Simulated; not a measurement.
# Stack of 2H-MoS2 under 2H-WS2, upper layer turned by 180° in a perpendicular field, part 2 of 2

What dipole does a perpendicular field induce in the stack of 2H-MoS2 under 2H-WS2, upper layer turned by 180°, and does the gap follow? A positive field points along +c.

Plane-wave DFT, PBE-D3(BJ), built-in PAW.

So far. Step 2 (Relaxation): The lattice constant a goes from 3.180 to 3.154 Å.

## 3. Atoms held, field 0, start network

A sawtooth potential applies the field, turning back in the middle of the vacuum. With the dipole correction the typed value is the field outside the slab. The induced dipole is small, so the SCF threshold is tight.

The cell differs from the one that the last finished run ended in (c 50.438 → 27.217 Å).

Contents of input.yaml:

```yaml
crystal:
  lattice:
    - [3.1543226218, 0.0, 0.0]
    - [-1.5771613109, 2.7317235222, 0.0]
    - [0.0, 0.0, 27.2167536061]
  atoms:
    - { symbol: S, position: [0.3333333333, 0.6666666667, 0.3306786743] }
    - { symbol: Mo, position: [0.0, 0.0, 0.3882417903] }
    - { symbol: S, position: [0.3333333333, 0.6666666667, 0.445741708] }
    - { symbol: S, position: [0.0, 0.0, 0.5534687956] }
    - { symbol: W, position: [0.3333333333, 0.6666666667, 0.6113642455] }
    - { symbol: S, position: [0.0, 0.0, 0.6693213257] }
kpoints:
  mp_grid: { grid: [18, 18, 1] }
  band_path:
    path: [[0, 0, 0], [0.5, 0, 0], [0.33333333, 0.33333333, 0], [0, 0, 0]]
    npoints: 16
hamiltonian:
  xc: pbe
  dispersion: d3bj
scf:
  occupations: { method: fermi_dirac, width: 0.02585 }
  convergence: { dr2_threshold: 1.0e-10 }
efield:
  axis: 3
  dipole_correction: true
  ramp_position: 0.97
  ramp_width: 0.06
  amplitude: 0
output:
  dos: { projected: true, e_range: [-6, 5] }
  write_potential: true
  write_density: true
  volumetric_format: npy
  elf: true
```

On the command line:

```console
> dft run input.yaml --threads 2 --pin off --max-ram 3072MiB --backend cpu --events-out ev --progress --plain --runs-dir out
```

Numbers of over 12 decimals in the logs are rounded to 6 here.

The log of the run:

```text
[...]
Crystal: 6 atoms, lattice volume = 234.520 Å³
Basis set: ecut = 420 eV, 4531 PW (Γ)
Bands: 32, of which v1, the nominal top of the filled ones, is band 26 counted from 1 (25 counted from 0)
Symmetry: 6 space group operations
[...]
k-points: 37 of 324 (time reversal used)
[...]
SCF iter   1: F=—  HF=-18956.397643 eV  |F-HF|=—  |Δ(HF+E_count)|=         —  Δρ=3.89e-3  dr2=6.86e-2  ethr=1.77e-3  p=0.009 e·Å  D=7.17e-3 V/Å  ΔV_dip=-0.20 eV  dr2_dipole=4.56e-4  V_vac-E_F(+/−)=4.70/4.90 eV  ⟨swp⟩=10.2  Hψ=6645  notcnv=0
efield: sawtooth ramp at fractional position 0.9700 (set: `efield.ramp_position`, or a place that a band, a saddle search or an elastic batch's reference lends), width 0.0600; the density the first Hamiltonian is built on has a dipole p = 0.009 e·Å; the dipole correction subtracts the counter field D = 7.17e-3 V/Å, which shifts the + side's vacuum level by -0.20 eV against the − side's; the planar-averaged density in the ramp window peaks in size at 2.3e-5 e/Å³
[...]
SCF iter   2: F=—  HF=-18956.400633 eV  |F-HF|=—  |Δ(HF+E_count)|=   2.99e-3  Δρ=2.29e-3  dr2=2.21e-2  ethr=1.32e-4  p=0.005 e·Å  D=4.24e-3 V/Å  ΔV_dip=-0.12 eV  dr2_dipole=2.00e-4  V_vac-E_F(+/−)=4.82/4.93 eV  ⟨swp⟩=3.4  Hψ=2322  notcnv=0  defer=46
[...]
SCF iter  13: F=-18956.403585 eV  HF=-18956.403585 eV  |F-HF|=2.55e-11  |Δ(HF+E_count)|=  6.91e-11  Δρ=4.92e-8  dr2=1.67e-11  ethr=1.00e-12  p=0.002 e·Å  D=1.51e-3 V/Å  ΔV_dip=-0.04 eV  dr2_dipole=5.75e-13  V_vac-E_F(+/−)=4.73/4.77 eV  ⟨swp⟩=9.5  Hψ=3573  notcnv=0
SCF 1 converged in 13 iterations: F = -18956.403585 eV  dr2 = 1.67e-11
[...]
NSCF: frozen V_eff on 49 k-points
efield: sawtooth ramp at fractional position 0.9700 (kept from the solve that this one continues, or follows in the run), width 0.0600; the density the first Hamiltonian is built on has a dipole p = 0.002 e·Å; the dipole correction subtracts the counter field D = 1.51e-3 V/Å, which shifts the + side's vacuum level by -0.04 eV against the − side's; the planar-averaged density in the ramp window peaks in size at 2.6e-6 e/Å³
WARN: The output density's exchange-correlation potential varies sharply where the density is thin. Do not read a vacuum level from v_tot or v_xc, or from such a field of the output density. On a cell that repeats whose density bears no net charge and no dipole along the vacuum's axis use v_es (v_loc + v_h of the components); under efield.dipole_correction with no amplitude use v_es + v_field, which holds any externa [...]
SCF converged after 13 iterations
Free energy (F): -18956.403585 eV
[...]
Internal energy: -18956.403585 eV  (E = F + TS)
E sigma→0 (E₀):  -18956.403585 eV
Fermi energy:    2.746965 eV
Dipole field:    D = 0.001508 V/Å  (p = 0.001954 e·Å, saw-weighted, corrected)
Work function:   Φ+ = 4.7300 eV   Φ− = 4.7710 eV
Levels:          The Fermi level and band energies are counted from a zero that moves with the ramp; work functions are not
[...]
--- Band table (eV; the first three rows and the last of 37) ---
  k-point 0: bands = [... 22 lower, 0.2298, 0.2476, 1.3887, 2.1559, 4.4179, 4.4179, 4.6381, 4.6381, ... 2 higher]
  k-point 1: bands = [... 22 lower, 0.2476, 0.5242, 1.3835, 2.0872, 4.3544, 4.4982, 4.5314, 4.5882, ... 2 higher]
  k-point 2: bands = [... 22 lower, 0.2952, 0.6887, 1.3455, 1.8653, 4.2208, 4.2580, 4.4352, 4.4885, ... 2 higher]
  k-point 36: bands = [... 22 lower, -0.5865, -0.5732, 1.5676, 1.7946, 3.3645, 3.7320, 4.4424, 5.1736, ... 2 higher]
```

Elapsed: 59 s, on 2 threads of Intel Xeon at 2.50GHz (Skylake/Cascade Lake), shared host; peak memory 0.66 GiB.

This step gave:

```
gap on the k-mesh                  : 1.209 eV
dipole along the normal            : 0.001954 e·Å
gap along the path                 : 1.209 eV
smallest direct gap along the path : 1.570 eV
step between the vacuum levels     : -0.04103 eV
ionisation energy, upper face      : 5.321 eV
electron affinity, upper face      : 4.112 eV
ionisation energy, lower face      : 5.362 eV
gap, the smaller of path and mesh  : 1.209 eV
```

Running mean over a fixed 2.7 Å (it still follows the layers) of the planar mean; the ramp of the sawtooth is left out. The electron's electrostatic potential energy less the Fermi level by z:

| z (Å) | electron's electrostatic potential energy less the Fermi level (eV) |
| --- | --- |
| 3.5 | 4.77 |
| 4.0 | 4.77 |
| 4.5 | 4.77 |
| 5.0 | 4.77 |
| 5.5 | 4.76 |
| 6.0 | 4.74 |
| 6.5 | 4.61 |
| 7.0 | 3.97 |
| 7.5 | 2.00 |
| 8.0 | -0.536 |
| 8.5 | -2.87 |
| 9.0 | -6.21 |
| 9.5 | -10.3 |
| 10.0 | -12.0 |
| 10.5 | -12.0 |
| 11.0 | -12.1 |
| 11.5 | -11.1 |
| 12.0 | -7.38 |
| 12.5 | -3.74 |
| 13.0 | -1.85 |
| 13.5 | -1.14 |
| 14.0 | -1.43 |
| 14.5 | -2.90 |
| 15.0 | -5.79 |
| 15.5 | -9.73 |
| 16.0 | -11.9 |
| 16.5 | -11.9 |
| 17.0 | -11.9 |
| 17.5 | -11.3 |
| 18.0 | -7.99 |
| 18.5 | -4.18 |
| 19.0 | -1.63 |
| 19.5 | 0.877 |
| 20.0 | 3.24 |
| 20.5 | 4.41 |
| 21.0 | 4.66 |
| 21.5 | 4.72 |
| 22.0 | 4.73 |
| 22.5 | 4.73 |
| 23.0 | 4.73 |
| 23.5 | 4.73 |
| 24.0 | 4.73 |

The density of states has structure finer than the step of the table below, so its rows give means over 0.25 eV, whole bins alone (the curve runs from -6 to 1.61 eV). Peaks (eV: height): -4.950: 14.4, -4.320: 16.7, -4.100: 7.98, -3.220: 12.4, -1.950: 7.72, -1.840: 7.77, 1.390: 9.11.

The density of states by energy, zero at the Fermi level of the run, which the smearing sets inside the gap; means over each step:

energy (eV), density of states (states/eV a cell) and a bar:
```
    -5.75        2.2 ########
    -5.50        4.3 #################
    -5.25        4.4 #################
    -5.00        7.1 ###########################
    -4.75        3.4 #############
    -4.50        5.1 ####################
    -4.25        7.6 ##############################
    -4.00        4.3 #################
    -3.75        3.2 #############
    -3.50        3.5 ##############
    -3.25        6.6 ##########################
    -3.00        7.7 ##############################
    -2.75        5.0 ###################
    -2.50        5.0 ####################
    -2.25        2.7 ##########
    -2.00        5.4 #####################
    -1.75        5.5 ######################
    -1.50        3.7 ##############
    -1.25        1.5 ######
    -1.00        0.5 ##
    -0.75        0.3 #
    -0.50        0.0 
    -0.25        0.0 
     0.00        0.0 
     0.25        0.0 
     0.50        0.0 
     0.75        1.9 ########
     1.00        4.2 ################
     1.25        5.3 #####################
```

Projected DOS per atom over height of the atomic layer and energy from the Fermi level. Layers: S Mo S S W S from below.

Ten even steps from '0' (0.00 states/eV) to '9' (2.82 states/eV), each cell a mean:
```
392151
291020
131000
000000
000000
000000
000000
000000
020020
151151
252131
312202
313313
444535
122222
121121
333222
343334
322112
333222
111334
111111
```
Columns: height of the atomic layer (Å) from 9 to 18.2 (not evenly spaced); rows upwards: energy from the Fermi level (eV) from -5.96 to 1.6.

The electronic bands at the labelled points (eV, zero at the Fermi level of the run, which the smearing sets inside the gap):

| point | band 23 | band 24 | band 25 | band 26 | band 27 | band 28 | band 29 | band 30 |
| --- | --- | --- | --- | --- | --- | --- | --- | --- |
| Γ | -2.52 | -2.50 | -1.36 | -0.59 | 1.67 | 1.67 | 1.89 | 1.89 |
| halfway | -2.77 | -2.37 | -1.93 | -1.84 | 0.97 | 1.24 | 1.46 | 1.63 |
| M | -2.20 | -2.05 | -1.94 | -1.80 | 1.19 | 1.69 | 2.02 | 2.44 |
| halfway | -3.26 | -2.99 | -1.50 | -1.36 | 1.07 | 1.68 | 1.94 | 2.23 |
| K | -3.33 | -3.32 | -1.18 | -0.95 | 0.62 | 0.98 | 1.70 | 2.43 |
| halfway | -2.36 | -2.19 | -1.96 | -1.84 | 0.66 | 1.13 | 1.39 | 1.61 |
| Γ | -2.52 | -2.50 | -1.36 | -0.59 | 1.67 | 1.67 | 1.89 | 1.89 |

Electrostatic potential energy in the ca plane at fractional y = 0.667, with atoms of S and W within 0.2 Å of it. With pseudopotentials it is smooth inside the atoms' cores, unlike the true potential.

Ten even steps from '0' (-41 eV) to '9' (7 eV), each cell a mean:
```
99998865568899999987778888887789999999999999
99999865568999999987778888887789999999999999
99878877778878999998887656788899999999999999
97423688886324899999885101478999999999999999
95121378873121699999972000168999999999999999
95121278872121599999972000168999999999999999
97312588885213799999874000478999999999999999
99877877778778999998887645788899999999999999
```
Columns run along c (16.0 Å, from fractional 0.29 to 0.88 of the cell; values clipped at the 3rd and 97th percentile), rows up along a (3.2 Å). Atoms in or near the plane, at fractional coordinates: S at (0.33, 0.33), S at (0.45, 0.33), W at (0.61, 0.33).

ELF in the ca plane at fractional y = 0.667, with atoms of S and W within 0.2 Å of it. It is the smooth field of the valence electrons, not physical close to the nuclei.

Ten even steps from '0' (0.00) to '9' (0.94), each cell a mean:
```
01233213312332101478775323577877520000000000
01122113311221001578775333577887521000000000
46777522225777510257763222367765210000000000
89988852258889951023433576334421000000000000
99723762267328982001225636622100000000000000
99712762267218982001225625622100000000000000
99977852258779961013433676334321000000000000
57787632236787620256653232356654210000000000
```
Columns run along c (16.0 Å, from fractional 0.29 to 0.88 of the cell), rows up along a (3.2 Å). Atoms in or near the plane, at fractional coordinates: S at (0.33, 0.33), S at (0.45, 0.33), W at (0.61, 0.33).

Valence density in the ca plane at fractional y = 0.667, with atoms of S and W within 0.2 Å of it. It is the smooth field of the valence electrons, not physical close to the nuclei.

Ten steps, logarithmic in the rise over the least value, from '0' (0.0 e/Å³) to '9' (4.9 e/Å³), each cell a mean:
```
00000000000000000123334566443321112455544444
00000000000000000112334566433321113455544444
00000000000000000234554455455542112344445554
00000000000000001356665444566664211234468986
00000000000000002466566544566565311123589997
00000000000000002466566544565565311123589998
00000000000000001356666444566664211234478986
00000000000000001234555454455543212344455655
```
Columns run along c (16.0 Å, from fractional 0.07 to 0.65 of the cell), rows up along a (3.2 Å). Atoms in or near the plane, at fractional coordinates: S at (0.33, 0.33), S at (0.45, 0.33), W at (0.61, 0.33).

The gap is 1.21 eV, with the valence edge 5.32 eV and the conduction edge 4.11 eV under the upper vacuum level. Spin-orbit coupling, left out in this run, matters for the bands of elements this heavy.

## 4. Atoms held, field 0.1 V/Å

input.yaml: that of step 3 with these lines changed.

```diff
@@ -26,7 +26,6 @@
   dipole_correction: true
-  ramp_position: 0.97
-  ramp_width: 0.06
-  amplitude: 0
+  ramp_position: 0.9541
+  ramp_width: 0.0919
+  amplitude: 0.1
 output:
-  dos: { projected: true, e_range: [-6, 5] }
   write_potential: true
@@ -34,2 +33 @@
   volumetric_format: npy
-  elf: true
```

The log of the run:

```text
[...]
Crystal: 6 atoms, lattice volume = 234.520 Å³
Basis set: ecut = 420 eV, 4531 PW (Γ)
Bands: 32, of which v1, the nominal top of the filled ones, is band 26 counted from 1 (25 counted from 0)
Symmetry: 6 space group operations
[...]
k-points: 37 of 324 (time reversal used)
[...]
k-point 0: bands = [... 22 lower, 0.2731, 0.2731, 1.3798, 2.1647, 4.3729, 4.3729, 4.5984, 4.5984, ... 2 higher]
  k-point 1: bands = [... 22 lower, 0.2487, 0.5253, 1.3744, 2.0964, 4.3083, 4.4553, 4.4863, 4.5446, ... 2 higher]
  k-point 2: bands = [... 22 lower, 0.2998, 0.6819, 1.3346, 1.8766, 4.1683, 4.2250, 4.3948, 4.5331, ... 2 higher]
  k-point 36: bands = [... 22 lower, -0.6129, -0.5506, 1.5261, 1.8347, 3.3190, 3.7762, 4.4144, 5.1283, ... 2 higher]
[key lines of the parts left out:]
SCF converged after 15 iterations
Free energy (F): -18956.406232 eV
Fermi energy:    2.732536 eV
Dipole field:    D = 0.039343 V/Å  (p = 0.050991 e·Å, saw-weighted, corrected)
```

Elapsed: 66 s, on 2 threads; peak memory 0.65 GiB; 1.8 min of CPU time.

The dipole is 0.0510 e·Å, 0.0490 e·Å from its value without field, and the gap 1.154 eV.

## 5. Atoms held, field -0.1 V/Å

input.yaml: that of step 4 with these lines changed.

```diff
@@ -28,3 +28,3 @@
   ramp_width: 0.0919
-  amplitude: 0.1
+  amplitude: -0.1
 output:
```

The log of the run:

```text
[...]
Crystal: 6 atoms, lattice volume = 234.520 Å³
Basis set: ecut = 420 eV, 4531 PW (Γ)
Bands: 32, of which v1, the nominal top of the filled ones, is band 26 counted from 1 (25 counted from 0)
Symmetry: 6 space group operations
[...]
k-points: 37 of 324 (time reversal used)
[...]
k-point 0: bands = [... 22 lower, 0.1952, 0.2539, 1.3947, 2.1507, 4.4617, 4.4617, 4.6622, 4.6622, ... 2 higher]
  k-point 1: bands = [... 22 lower, 0.2387, 0.5309, 1.3898, 2.0818, 4.3995, 4.5384, 4.5748, 4.6290, ... 2 higher]
  k-point 2: bands = [... 22 lower, 0.2828, 0.7000, 1.3531, 1.8590, 4.2697, 4.2871, 4.4468, 4.4704, ... 2 higher]
  k-point 36: bands = [... 22 lower, -0.6207, -0.5327, 1.6040, 1.7583, 3.4095, 3.6871, 4.4661, 5.1819, ... 2 higher]
[key lines of the parts left out:]
SCF converged after 15 iterations
Free energy (F): -18956.405841 eV
Fermi energy:    2.758779 eV
Dipole field:    D = -0.036319 V/Å  (p = -0.047071 e·Å, saw-weighted, corrected)
```

Run time: 65 s. Hardware: 2 threads; peak memory 0.64 GiB; 1.8 min of CPU time.

The dipole is -0.0471 e·Å, -0.0490 e·Å from its value without field, and the gap 1.259 eV.

## 6. Response, atoms held

This step: plane-wave DFT, PBE-D3(BJ), built-in PAW; response to a field along the normal, atoms held.

The dipoles give the slope, and the difference of two potentials shows where the field is screened.

This step gave:

```yaml
equivalent_conductor_thickness_p_eps_0ae: 10.30 Å
distance_between_the_outer_atoms: 9.217 Å
```

Dipole of the cell against applied field:

| applied field (V/Å) | dipole of the cell (e·Å) |
| --- | --- |
| -0.1000 | -0.0471 |
| 0.0000 | 0.00195 |
| 0.1000 | 0.0510 |

Local field over the applied field, running mean. From the potentials at -0.1 and 0.1 V/Å; running mean over 2.8 Å. Local field over applied field against z:

z (Å), local field over applied field and a bar:
```
      4.5      0.999 ##############################
      5.0      0.996 ##############################
      5.5      0.988 ##############################
      6.0      0.965 #############################
      6.5      0.910 ###########################
      7.0      0.802 ########################
      7.5      0.655 ###################
      8.0      0.494 ##############
      8.5      0.331 #########
      9.0      0.194 #####
      9.5      0.100 ##
     10.0      0.056 #
     10.5      0.038 
     11.0      0.046 
     11.5      0.074 #
     12.0      0.128 ###
     12.5      0.197 #####
     13.0      0.249 #######
     13.5      0.269 #######
     14.0      0.261 #######
     14.5      0.220 ######
     15.0      0.155 ####
     15.5      0.094 ##
     16.0      0.059 #
     16.5      0.042 
     17.0      0.049 
     17.5      0.080 #
     18.0      0.150 ###
     18.5      0.269 #######
     19.0      0.422 ############
     19.5      0.587 #################
     20.0      0.742 ######################
     20.5      0.870 ##########################
     21.0      0.947 ############################
     21.5      0.980 #############################
     22.0      0.993 ##############################
     22.5      0.998 ##############################
     23.0      0.999 ##############################
```

The induced electron density oscillates, so the rows of the table below give means over windows of 3.12 Å about each position, cut where the curve ends. Its maxima inside the range that stand out by 2 % of the span (Å: e/Å³ per V/Å): 8.1: 0.00364, 11.2: 3.5e-4, 14.2: 0.00216, 17.3: 5.7e-4. Its minima: 9.9: -4.8e-4, 12.9: -0.00218, 16.0: -4.2e-4, 19.1: -0.00364.

Electrons, planar mean, per unit field. Induced electron density against z; means over each step:

| z (Å) | induced electron density (e/Å³ per V/Å) |
| --- | --- |
| 5.67 | 2.5e-4 |
| 8.79 | 0.00142 |
| 11.91 | -6.7e-4 |
| 15.03 | 6.6e-4 |
| 18.15 | -0.00124 |
| 21.27 | -4.2e-4 |

The smaller of the gaps on the path and on the k-mesh, counted as 0 under 0.03 eV. Gap against applied field:

| applied field (V/Å) | gap (eV) |
| --- | --- |
| -0.1000 | 1.26 |
| 0.0000 | 1.21 |
| 0.1000 | 1.15 |

By hand: between -0.1 and 0.1 V/Å the dipole changes by 0.09806 e·Å, a slope of 0.4903 e·Å²/V. A perfect conductor of thickness t has p = ε₀AEt, so t = 180.95 × 0.4903 / 8.617 = 10.30 Å (e/ε₀ = 180.95 V·Å, A in Å²).

The induced dipole is that of a conductor 10.30 Å thick.

## 7. Summary of results

| Item | Value |
| --- | --- |
| gap without field | 1.21 eV |
| ionisation energy, upper face | 5.32 eV |
| electron affinity, upper face | 4.11 eV |
| step between the vacuum levels | -0.0410 eV |
| equivalent conductor thickness, atoms held | 10.3 Å |

**Reading.** The induced dipole equals that of a perfect conductor 10.30 Å thick, while the outer atoms lie 9.22 Å apart; an out-of-plane ε follows only once a thickness t is chosen, by 1 − 1/ε = 10.30 Å / t. The two faces differ: the vacuum level above lies 0.04 eV lower than the one below. The gap goes from 1.21 eV to 1.26 eV at -0.1 V/Å. With the field reversed the gap is 1.15 eV at 0.1 V/Å. Semilocal functionals give gaps that are too small, and excitons are not included. Spin-orbit coupling is left out, which matters for the bands of elements this heavy.

[Logs are printed without paths, hosts, clocks, repeated set-up lines and the standing remarks that a program may print on its own settings, such as how far it seeks lower states.]

[Hosts, paths, dates, database ids (printed as entryN), source tags and the programs' standing remarks are cut or masked in the printed files.]

[Maps of the electrostatic potential energy from the program leave out the sawtooth potential of an applied field or a dipole correction, so their vacuum need not be flat; planar profiles and work functions include it.]

[The density of states shown here was stored with 400 of the rows of the run's finer table, so its peaks can read low, often by over a quarter, or be missed, and its means over a window can be off by a tenth or more.]
